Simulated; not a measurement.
# A CdSe/CdS heterostructure: alignment and tunnelling, part 4 of 5

Wanted: offsets, T(E) and decay with thickness for CdSe/CdS. The lead is CdSe zinc blende(111) and the layer set into it CdS zinc blende(111), on a common net of side 4.292 Å (-2.1 % and +2.2 % against typed lattice constants near PBE's). Layer spacings come from each crystal relaxed along the normal on that net, and the joins take bond lengths estimated from both crystals. The first steps treat the bulk crystals alone. r2SCAN has lattice constants of its own, so the true strain differs. A measured valence offset exists (0.42 eV, CdSe higher) and is compared at the end.

r2SCAN DFT, plane waves, PAW files (the session's first sound run).

So far. Step 8 (Transmission through the layer, stack CdSe 10 / CdS 6 …): At the listed wavevectors the lead's channels close after -0.52 eV and open again at +0.56 eV (grid energies). At +0.76 eV, 0.2 eV over the upper of these grid energies, the mean transmission is 0.93, and at -0.72 eV it is 0.60. In the worse lead the potential repeats within 49 meV, which the program flags as too much for a lead, so a field runs through the lead, as a polar stacking gives, or the lead is short.

### Step 11. Aligning the bands

This step: Band offsets by the line-up of averaged potentials, r2SCAN DFT, plane waves, PAW files.

The middles of both crystals in the thickest stack are taken as bulk-like. The averaged potential there ties each bulk run's band edges to one scale.

File align.yaml:

```yaml
offset:
  left: { bulk: { run: CdSe.run }, window: [5.023, 10.94], period: 3.5743 }
  right: { bulk: { run: CdS.run }, window: [21.361, 25.796], period: 3.2958 }
  interface: { run: b8.run, axis: 3 }
```

Started as:

```bash
> dft align-bands align.yaml -- --threads 4 --pin off
```

Numbers of over 12 decimals in the logs are rounded to 6 here.

The program printed:

```text
valence offset -0.381 eV, conduction offset -0.104 eV (right less left)
  left: levels by r2scan on the potential of r2scan; from 5.02 to 10.94 Å its average varies by 0.0901 eV and climbs by -0.0901; the bulk's density to 0.00 %
  right: levels by r2scan on the potential of r2scan; from 21.36 to 25.80 Å its average varies by 0.0917 eV and climbs by +0.0917; the bulk's density to 0.00 %
  line-up -0.6631 eV
  of the cell's run: the potential's macroscopic average varies by 0.0901 eV from 5.023 to 10.940 Å, more than 0.03 eV: the crystal is too thin there to have an interior, or the window reaches out of it, or the period is not the layers'; the potential's macroscopic average varies by 0.0917 eV from 21.361 to 25.796 Å, more than 0.03 eV: the crystal is too thin there to have an interior, or the window reaches out of it, or the period is not the layers'
```

The job ended after 0.11 s (4 threads of Arm Neoverse V1, shared host).

Numbers from this step:

```
valence-band offset                            : -0.3811 eV
conduction-band offset                         : -0.1045 eV
line-up of the mean potentials                 : -0.6631 eV
climb of the potential across the left window  : -0.09006 eV
climb of the potential across the right window : 0.09167 eV
```

The valence offset is -0.38 eV. The program warns that the averaged potential varies by up to 0.092 eV inside a window, over its limit of 0.03 eV, so these middles are not quite bulk-like. The climbs have opposite signs, a built-in field, so the offset depends on where the windows lie. By hand: the valence edge lies +0.386 eV from the mean potential in the first crystal and +0.668 eV in the second, and the means differ by -0.663 eV across the join, so the offset is (+0.668) − (+0.386) + (-0.663) = -0.381 eV.

### Step 12. The alignment as a diagram

This step: Band alignment, r2SCAN DFT, plane waves, PAW files.

No new run: the edges on one scale.

Band alignment, in eV, zero at the valence edge of the left side:

```
               conduction bottom  valence top
CdSe (r2SCAN)               1.03         0.00
 CdS (r2SCAN)               0.93        -0.38
```

### Step 13. Relaxing the interfaces

This step: r2SCAN DFT, plane waves, PAW files.

The stack is relaxed at a fixed cell, since the spacings at the joins were only estimated. The total length stays as laid. The atoms in the middle of the lead are held.

File input.yaml:

```yaml
crystal:
  lattice:
    - [4.292, 0.0, 0.0]
    - [-2.146, 3.716981033, 0.0]
    - [0.0, 0.0, 31.0545283204]
  atoms:
    - { symbol: Se, position: [0.0, 0.0, 0.0] }
    - { symbol: Cd, position: [0.3333333333, 0.6666666667, 0.0297506505] }
    - { symbol: Se, position: [0.3333333333, 0.6666666667, 0.1150963771] }
    - { symbol: Cd, position: [0.6666666667, 0.3333333333, 0.1448470276] }
    - { symbol: Se, position: [0.6666666667, 0.3333333333, 0.2301927541] }
    - { symbol: Cd, position: [0.0, 0.0, 0.2599434046] }
    - { symbol: Se, position: [0.0, 0.0, 0.3452891312] }
    - { symbol: Cd, position: [0.3333333333, 0.6666666667, 0.3750397817] }
    - { symbol: Se, position: [0.3333333333, 0.6666666667, 0.4603855082] }
    - { symbol: Cd, position: [0.6666666667, 0.3333333333, 0.4901361587] }
    - { symbol: S, position: [0.6666666667, 0.3333333333, 0.5715836183] }
    - { symbol: Cd, position: [0.0, 0.0, 0.595333741] }
    - { symbol: S, position: [0.0, 0.0, 0.6777131469] }
    - { symbol: Cd, position: [0.3333333333, 0.6666666667, 0.7014632697] }
    - { symbol: S, position: [0.3333333333, 0.6666666667, 0.7838426756] }
    - { symbol: Cd, position: [0.6666666667, 0.3333333333, 0.8075927984] }
    - { symbol: S, position: [0.6666666667, 0.3333333333, 0.8899722043] }
    - { symbol: Cd, position: [0.0, 0.0, 0.913722327] }
kpoints:
  mp_grid: { grid: [8, 8, 1] }
scf:
  occupations: { method: fixed }
  max_iter: 120
hamiltonian:
  xc: r2scan
output:
  eigenvalues: false
  forces: true
relax:
  f_tol: 0.03
  max_steps: 40
  constraints: [{ sites: [2, 3, 4, 5, 6, 7] }]
```

Started as:

```bash
> dft run input.yaml --threads 4 --pin off --max-ram 16384MiB --backend cpu --events-out ev --progress --plain --runs-dir out
```

The program printed:

```text
settings of this run that can trade accuracy for cost: output.eigenvalues: false. Do not mix this run's numbers with those of runs without the same settings; the input reference describes each key
[...]
Crystal: 18 atoms, lattice volume = 495.422 Å³
Basis set: ecut = 500 eV, 12575 PW (Γ), exchange–correlation on 128×128×960 points (64 copies of the dense FFT grid, shifted against one another)
Bands: 171, of which v1, the nominal top of the filled ones, is band 142 counted from 1 (141 counted from 0)
Symmetry: 6 space group operations
[...]
k-points: 10 of 64 (time reversal used)
[...]
SCF iter   1: F=—  HF=-105441.385262 eV  |F-HF|=—  |Δ(HF+E_count)|=         —  Δρ=5.48e-3  dr2=9.71e-2  dr2_τ=1.37e-1  ethr=1.77e-3  ⟨swp⟩=5.0  Hψ=4827  notcnv=0  defer=264
[...]
SCF iter   6: F=-105441.467969 eV  HF=-105441.467969 eV  |F-HF|=3.41e-7  |Δ(HF+E_count)|=   1.98e-5  Δρ=2.39e-5  dr2=3.03e-6  dr2_τ=1.18e-7  ethr=7.92e-9  ⟨swp⟩=4.0  Hψ=4279  notcnv=0
SCF 1 converged in 6 iterations: F = -105441.467969 eV  dr2 = 3.03e-6
[...]
relax step   1: F+E_penalty+E_count = -105441.46796890 eV  Δ(F+E_penalty+E_count) = +0.000e0 eV  max|allowed force component| = 1.157e-1 eV/Å  Δτ_max = 0.0000 Å  (6 SCF iters, dr2 threshold 2.25e-5 eV, accepted)
[...]
SCF iter   7: F=-105441.469956 eV  HF=-105441.469956 eV  |F-HF|=3.67e-8  |Δ(HF+E_count)|=   3.25e-8  Δρ=3.55e-6  dr2=8.26e-8  dr2_τ=4.76e-9  ethr=3.52e-11  ⟨swp⟩=3.0  Hψ=6573  notcnv=0
SCF 2 converged in 7 iterations: F = -105441.469956 eV  dr2 = 8.26e-8
relax step   2: F+E_penalty+E_count = -105441.46995567 eV  Δ(F+E_penalty+E_count) = -1.987e-3 eV  max|allowed force component| = 7.277e-2 eV/Å  Δτ_max = 0.0332 Å  (7 SCF iters, accepted)
SCF iter   1: F=—  HF=-105441.460311 eV  |F-HF|=—  |Δ(HF+E_count)|=         —  Δρ=4.39e-4  dr2=8.95e-4  dr2_τ=1.97e-2  ethr=3.30e-6  ⟨swp⟩=5.0  Hψ=3497  notcnv=0  defer=270
[...]
SCF iter   6: F=-105441.470605 eV  HF=-105441.470606 eV  |F-HF|=1.85e-8  |Δ(HF+E_count)|=   5.59e-8  Δρ=3.87e-6  dr2=8.65e-8  dr2_τ=1.58e-9  ethr=3.52e-11  ⟨swp⟩=4.0  Hψ=5394  notcnv=0
SCF 3 converged in 6 iterations: F = -105441.470605 eV  dr2 = 8.65e-8
relax step   3: F+E_penalty+E_count = -105441.47060549 eV  Δ(F+E_penalty+E_count) = -6.498e-4 eV  max|allowed force component| = 5.084e-3 eV/Å  Δτ_max = 0.0081 Å  (6 SCF iters, accepted)
[...]
SCF iter   2: F=-105441.470606 eV  HF=-105441.470606 eV  |F-HF|=2.98e-9  |Δ(HF+E_count)|=   2.90e-9  Δρ=2.15e-6  dr2=3.11e-8  dr2_τ=1.03e-9  ethr=3.05e-11  ⟨swp⟩=3.1  Hψ=4485  notcnv=0
SCF 4 converged in 2 iterations: F = -105441.470606 eV  dr2 = 3.11e-8
SCF converged after 2 iterations
Free energy (F): -105441.470606 eV
[...]
Internal energy: -105441.470606 eV  (E = F + TS)
E sigma→0 (E₀):  -105441.470606 eV
Fermi energy:    6.695087 eV
[...]
--- Forces (eV/Å), atoms counted from 1 ---
  atom   1  Se    -0.00000000    -0.00000000    -0.00175791
  atom   2  Cd     0.00000000     0.00000000     0.00204456
  atom   3  Se    -0.00000000    -0.00000000     0.01816782
  atom   4  Cd     0.00000000     0.00000000    -0.03081799
  atom   5  Se    -0.00000000    -0.00000000     0.02975852
  atom   6  Cd     0.00000000     0.00000000    -0.02966026
  atom   7  Se    -0.00000000    -0.00000000     0.03139138
  atom   8  Cd     0.00000000     0.00000000    -0.01965942
  atom   9  Se    -0.00000000    -0.00000000     0.00090686
  atom  10  Cd     0.00000000     0.00000000     0.00238638
  atom  11  S     -0.00000000    -0.00000000    -0.00253978
  atom  12  Cd     0.00000000     0.00000000     0.00010893
  atom  13  S     -0.00000000    -0.00000000    -0.00100417
  atom  14  Cd     0.00000000     0.00000000     0.00091697
  atom  15  S     -0.00000000    -0.00000000    -0.00243390
  atom  16  Cd     0.00000000     0.00000000     0.00202807
  atom  17  S     -0.00000000    -0.00000000     0.00509643
  atom  18  Cd     0.00000000     0.00000000    -0.00489070
  max |Σ_I F_I| component: 4.18e-5 eV/Å
--- Relaxed structure (3 steps of the walk, 3 accepted, 0 SCFs on fresh bases) ---
  F+E_penalty+E_count = -105441.47060549 eV   max|allowed force component| = 5.084e-3 eV/Å
  atoms:
    - { symbol: Se, position: [0, 0, 0.000165073] }
    - { symbol: Cd, position: [0.333333, 0.666667, 0.029656] }
    - { symbol: Se, position: [0.333333, 0.666667, 0.1150963771] }
    - { symbol: Cd, position: [0.666667, 0.333333, 0.1448470276] }
    - { symbol: Se, position: [0.666667, 0.333333, 0.230193] }
    - { symbol: Cd, position: [0.0, 0.0, 0.2599434046] }
    - { symbol: Se, position: [0.0, 0.0, 0.3452891312] }
    - { symbol: Cd, position: [0.333333, 0.666667, 0.3750397817] }
    - { symbol: Se, position: [0.333333, 0.666667, 0.460448] }
    - { symbol: Cd, position: [0.666667, 0.333333, 0.490030] }
    - { symbol: S, position: [0.666667, 0.333333, 0.572062] }
    - { symbol: Cd, position: [3.950641614691949e-19, 0, 0.596071] }
    - { symbol: S, position: [2.787752676368011e-19, 0, 0.678234] }
    - { symbol: Cd, position: [0.333333, 0.666667, 0.702213] }
    - { symbol: S, position: [0.333333, 0.666667, 0.784372] }
    - { symbol: Cd, position: [0.666667, 0.333333, 0.808333] }
    - { symbol: S, position: [0.666667, 0.333333, 0.890502] }
    - { symbol: Cd, position: [4.462988437091979e-19, 0, 0.914556] }
[...]
```

Run time: 2.4 min. Hardware: 4 threads; peak memory 3 GiB; 9.3 min of CPU time.

Step by step:

```
step  energy less that of the first step (eV)  largest force component (eV/Å)
   1                                   0.0000                          0.1157
   2                                  -0.0020                          0.0728
   3                                  -0.0026                          0.0051
```

The run keeps the 6 symmetry operations that it works with, so distortions that break them were not tested.

The atoms that moved most (Å):

```csv
atom,dx,dy,dz,length
Cd18,0.000,0.000,0.026,0.026
Cd14,0.000,0.000,0.023,0.023
Cd16,0.000,0.000,0.023,0.023
Cd12,0.000,0.000,0.023,0.023
S17,0.000,0.000,0.016,0.016
S15,0.000,0.000,0.016,0.016
S13,0.000,0.000,0.016,0.016
S11,0.000,0.000,0.015,0.015
```

This step gave:

```
free energy  : -105441.4706 eV
Fermi energy : 6.695 eV
```

The largest force component on a free atom ends at 0.0051 eV/Å.

### Step 14. T(E) with relaxed joins, stack CdSe 10 / CdS 8, barrier thickness 13.3 Å

This step: r2SCAN DFT, plane waves, PAW files; ballistic transmission by layer matching, the first crystal as both leads.

T(E) again on the relaxed positions.

File input.yaml:

```yaml
crystal:
  lattice:
    - [4.292, 0.0, 0.0]
    - [-2.146, 3.716981033, 0.0]
    - [0.0, 0.0, 31.0545283204]
  atoms:
    - { symbol: Se, position: [0.0, 0.0, 0.0001650735] }
    - { symbol: Cd, position: [0.3333333333, 0.6666666667, 0.0296560218] }
    - { symbol: Se, position: [0.3333333333, 0.6666666667, 0.1150963771] }
    - { symbol: Cd, position: [0.6666666667, 0.3333333333, 0.1448470276] }
    - { symbol: Se, position: [0.6666666667, 0.3333333333, 0.2301927541] }
    - { symbol: Cd, position: [0.0, 0.0, 0.2599434046] }
    - { symbol: Se, position: [0.0, 0.0, 0.3452891312] }
    - { symbol: Cd, position: [0.3333333333, 0.6666666667, 0.3750397817] }
    - { symbol: Se, position: [0.3333333333, 0.6666666667, 0.460447685] }
    - { symbol: Cd, position: [0.6666666667, 0.3333333333, 0.4900303659] }
    - { symbol: S, position: [0.6666666667, 0.3333333333, 0.5720619078] }
    - { symbol: Cd, position: [0.0, 0.0, 0.5960714472] }
    - { symbol: S, position: [0.0, 0.0, 0.678233706] }
    - { symbol: Cd, position: [0.3333333333, 0.6666666667, 0.7022131682] }
    - { symbol: S, position: [0.3333333333, 0.6666666667, 0.7843719067] }
    - { symbol: Cd, position: [0.6666666667, 0.3333333333, 0.8083333545] }
    - { symbol: S, position: [0.6666666667, 0.3333333333, 0.8905015284] }
    - { symbol: Cd, position: [0.0, 0.0, 0.9145557041] }
kpoints:
  mp_grid: { grid: [8, 8, 1] }
scf:
  occupations: { method: fermi_dirac, width: 0.02585 }
  max_iter: 120
hamiltonian:
  xc: r2scan
output:
  eigenvalues: true
  transmission:
    leads: [[4, 6]]
    kpoints: [[0.0, 0.0]]
    e_range: [-2.02, 2.48]
    de: 0.06
  write_potential: true
  write_density: true
  volumetric_format: npy
checkpoint:
  write: relaxed.run
  compress: false
  write_wavefunctions: false
```

The program printed:

```text
[...]
Crystal: 18 atoms, lattice volume = 495.422 Å³
Basis set: ecut = 500 eV, 12575 PW (Γ), exchange–correlation on 128×128×960 points (64 copies of the dense FFT grid, shifted against one another)
Bands: 171, of which v1, the nominal top of the filled ones, is band 142 counted from 1 (141 counted from 0)
Symmetry: 6 space group operations
[...]
k-points: 10 of 64 (time reversal used)
[...]
SCF iter   1: F=—  HF=-105441.387431 eV  |F-HF|=—  |Δ(HF+E_count)|=         —  Δρ=5.48e-3  dr2=9.39e-2  dr2_τ=1.37e-1  ethr=1.77e-3  ⟨swp⟩=6.0  Hψ=6036  notcnv=0  defer=24
[...]
SCF iter   8: F=-105441.470606 eV  HF=-105441.470606 eV  |F-HF|=5.66e-9  |Δ(HF+E_count)|=   1.65e-7  Δρ=1.50e-6  dr2=2.31e-8  dr2_τ=8.76e-10  ethr=3.52e-11  ⟨swp⟩=9.5  Hψ=7094  notcnv=0
SCF 1 converged in 8 iterations: F = -105441.470606 eV  dr2 = 2.31e-8
[...]
transmission: 5 of 42 steps passed
transmission: 13 of 42 steps passed
[...]
transmission: 42 of 42 steps passed
SCF converged after 8 iterations
Free energy (F): -105441.470606 eV
[...]
Internal energy: -105441.470606 eV  (E = F + TS)
E sigma→0 (E₀):  -105441.470606 eV
Fermi energy:    7.211886 eV
[...]
--- Band table (eV; the first three rows and the last of 10) ---
  k-point 0: bands = [... 138 lower, 6.5490, 6.5490, 6.6951, 6.6951, 7.7097, 8.4405, 8.4474, 9.1747, ... 25 higher]
  k-point 1: bands = [... 138 lower, 6.2440, 6.4248, 6.4413, 6.5800, 8.5136, 8.9289, 9.0476, 9.6586, ... 25 higher]
  k-point 2: bands = [... 138 lower, 6.0009, 6.1307, 6.1741, 6.3052, 9.4221, 9.5243, 9.9800, 10.1448, ... 25 higher]
  k-point 9: bands = [... 138 lower, 5.3008, 5.3739, 5.4721, 5.5280, 10.8199, 10.8956, 10.9857, 11.1416, ... 25 higher]
--- Transmission ---
  basis      : 163 plane waves across, 42 finite elements along
  points     : 1, as listed
[...]
channels       : 0.000000e0 a spin
[...]
slowest decay  : 0.0804 /Å at (0.0000, 0.0000)
  junction   : crystal 0 to crystal 0, 8.94 to 36.42 Å
    transmission   : 0.000000e0 a spin
[...]
```

The job ended after 75 s (4 threads; peak memory 3.2 GiB; 4.9 min of CPU time).

This step gave:

- Fermi energy: 7.212 eV
- potential step in the lower lead: 50 meV

One spin. Table of transmission, mean over the listed wavevectors by energy, zero at the Fermi level:

```
energy (eV)  transmission, mean over the listed wavevectors
      -2.02                                           0.994
      -1.90                                           0.998
      -1.78                                           1.000
      -1.66                                           0.998
      -1.54                                           0.990
      -1.42                                           0.973
      -1.30                                           0.945
      -1.18                                            1.16
      -1.12                                            1.65
      -1.06                                           0.906
      -0.94                                           0.768
      -0.82                                           0.646
      -0.70                                           0.455
      -0.58                                          9.5e-5
      -0.46                                               0
      -0.34                                               0
      -0.22                                               0
      -0.10                                               0
       0.02                                               0
       0.14                                               0
       0.32                                               0
       0.44                                               0
       0.56                                           0.658
       0.68                                           0.947
       0.80                                           0.980
       0.92                                           0.992
       1.04                                           0.997
       1.16                                           1.000
       1.28                                           0.998
       1.40                                           0.990
       1.52                                           0.975
       1.64                                           0.961
       1.76                                           0.963
       1.88                                           0.991
       2.00                                           0.836
       2.12                                           0.181
       2.24                                         0.00481
       2.36                                         0.00492
       2.48                                               0
```

At the listed wavevectors the lead's channels close after -0.52 eV and open again at +0.56 eV (grid energies). At +0.76 eV, 0.2 eV over the upper of these grid energies, the mean transmission is 0.97, and at -0.72 eV it is 0.49. In the worse lead the potential repeats within 50 meV, which the program flags as too much for a lead, so a field runs through the lead, as a polar stacking gives, or the lead is short.

### Step 15. Band offsets on the relaxed joins

This step: Band offsets by the line-up of averaged potentials, r2SCAN DFT, plane waves, PAW files.

The spacings at the joins set the interface dipole, so the alignment is repeated on the relaxed stack.

File align.yaml:

```yaml
offset:
  left: { bulk: { run: CdSe.run }, window: [5.023, 10.94], period: 3.5743 }
  right: { bulk: { run: CdS.run }, window: [21.361, 25.796], period: 3.2958 }
  interface: { run: relaxed.run, axis: 3 }
```

Started as:

```bash
> dft align-bands align.yaml -- --threads 4 --pin off
```

The program printed:

```text
valence offset -0.337 eV, conduction offset -0.061 eV (right less left)
[...]
line-up -0.6194 eV
[...]
```

Wall time 0.09 s (4 threads).

This step gave:

```
valence-band offset                            : -0.3374 eV
conduction-band offset                         : -0.06081 eV
line-up of the mean potentials                 : -0.6194 eV
climb of the potential across the left window  : -0.07522 eV
climb of the potential across the right window : 0.06497 eV
```

The valence offset is -0.34 eV. The program warns that the averaged potential varies by up to 0.075 eV inside a window, over its limit of 0.03 eV, so these middles are not quite bulk-like. The climbs have opposite signs, a built-in field, so the offset depends on where the windows lie. By hand: the valence edge lies +0.386 eV from the mean potential in the first crystal and +0.668 eV in the second, and the means differ by -0.619 eV across the join, so the offset is (+0.668) − (+0.386) + (-0.619) = -0.337 eV.

(Part 4 of 5 ends here.)

[Logs are printed without paths, hosts, clocks, repeated set-up lines and the standing remarks that a program may print on its own settings, such as how far it seeks lower states.]

[Hosts, paths, dates, database ids (printed as entryN), source tags and the programs' standing remarks are cut or masked in the printed files.]
